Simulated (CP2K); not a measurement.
Two runs for the C K edge of 3-methylfuran. Run A: CP2K XAS_TDP, all-electron GAPW, PBEh(45%), aug-cc-pVDZ, TDA, no relativity. Run B differs in one setting.

First lines with a strength over 0.0015. A:

| atom | energy (eV) | states | strength, one atom |
| --- | --- | --- | --- |
| C1 (bonded to C and 3 H) | 283.89 | 1 | 0.0045 |
|  | 284.29 | 1 | 0.0072 |
|  | 284.62 | 1 | 0.0211 |
|  | 284.67 | 1 | 0.0120 |
|  | 285.57 | 1 | 0.0041 |
| C2 (bonded to 3 C) | 282.27 | 1 | 0.0500 |
|  | 284.42 | 1 | 0.0061 |
|  | 285.26 | 1 | 0.0016 |
|  | 285.87 | 1 | 0.0017 |
|  | 285.94 | 1 | 0.0019 |
| C3 (bonded to 2 C and H) | 281.96 | 1 | 0.0448 |
|  | 284.11 | 1 | 0.0093 |
|  | 284.39 | 1 | 0.0061 |
|  | 284.89 | 1 | 0.0016 |
|  | 285.11 | 1 | 0.0026 |
| C4 (bonded to C, O and H) | 282.71 | 1 | 0.0538 |
|  | 285.52 | 1 | 0.0139 |
|  | 286.34 | 1 | 0.0045 |
|  | 286.38 | 1 | 0.0128 |
|  | 286.51 | 1 | 0.0025 |
| C6 (bonded to C, O and H) | 282.81 | 1 | 0.0509 |
|  | 285.41 | 1 | 0.0123 |
|  | 286.00 | 1 | 0.0132 |
|  | 286.21 | 1 | 0.0045 |
|  | 286.28 | 1 | 0.0015 |

B:

| atom | energy (eV) | states | strength, one atom |
| --- | --- | --- | --- |
| C1 (bonded to C and 3 H) | 290.27 | 1 | 0.0044 |
|  | 290.67 | 1 | 0.0071 |
|  | 291.01 | 1 | 0.0207 |
|  | 291.05 | 1 | 0.0117 |
|  | 291.95 | 1 | 0.0040 |
| C2 (bonded to 3 C) | 287.91 | 1 | 0.0490 |
|  | 290.06 | 1 | 0.0060 |
|  | 290.90 | 1 | 0.0016 |
|  | 291.51 | 1 | 0.0017 |
|  | 291.57 | 1 | 0.0019 |
| C3 (bonded to 2 C and H) | 287.95 | 1 | 0.0438 |
|  | 290.11 | 1 | 0.0091 |
|  | 290.39 | 1 | 0.0060 |
|  | 290.88 | 1 | 0.0015 |
|  | 291.10 | 1 | 0.0026 |
| C4 (bonded to C, O and H) | 288.56 | 1 | 0.0527 |
|  | 291.37 | 1 | 0.0137 |
|  | 292.19 | 1 | 0.0044 |
|  | 292.23 | 1 | 0.0125 |
|  | 292.35 | 1 | 0.0025 |
| C6 (bonded to C, O and H) | 288.61 | 1 | 0.0498 |
|  | 291.21 | 1 | 0.0120 |
|  | 291.80 | 1 | 0.0130 |
|  | 292.01 | 1 | 0.0044 |
|  | 292.08 | 1 | 0.0015 |

Q: Which was it: scalar relativity switched on, the functional, GW2X switched on, the basis?

GW2X switched on. GW2X shifts an atom's lines together and keeps their spacings. Against PBEh(45%) in aug-cc-pVDZ, the leading lines move by +6.39 eV (C1, to 291.01), +5.64 eV (C2, to 287.91), +5.99 eV (C3, to 287.95), +5.85 eV (C4, to 288.56) and +5.80 eV (C6, to 288.61).

Measured cost of the runs behind these results (CP2K, core-level spectrum, PBEh(45%), all-electron, C5H6O, 12 atoms, basis aug-cc-pVDZ): 2 runs, 50 s to 1.8 min each, on 2 threads of Arm Neoverse V1, shared host.

[Hosts, paths, dates, database ids (printed as entryN), source tags and the programs' standing remarks are cut or masked in the printed files.]
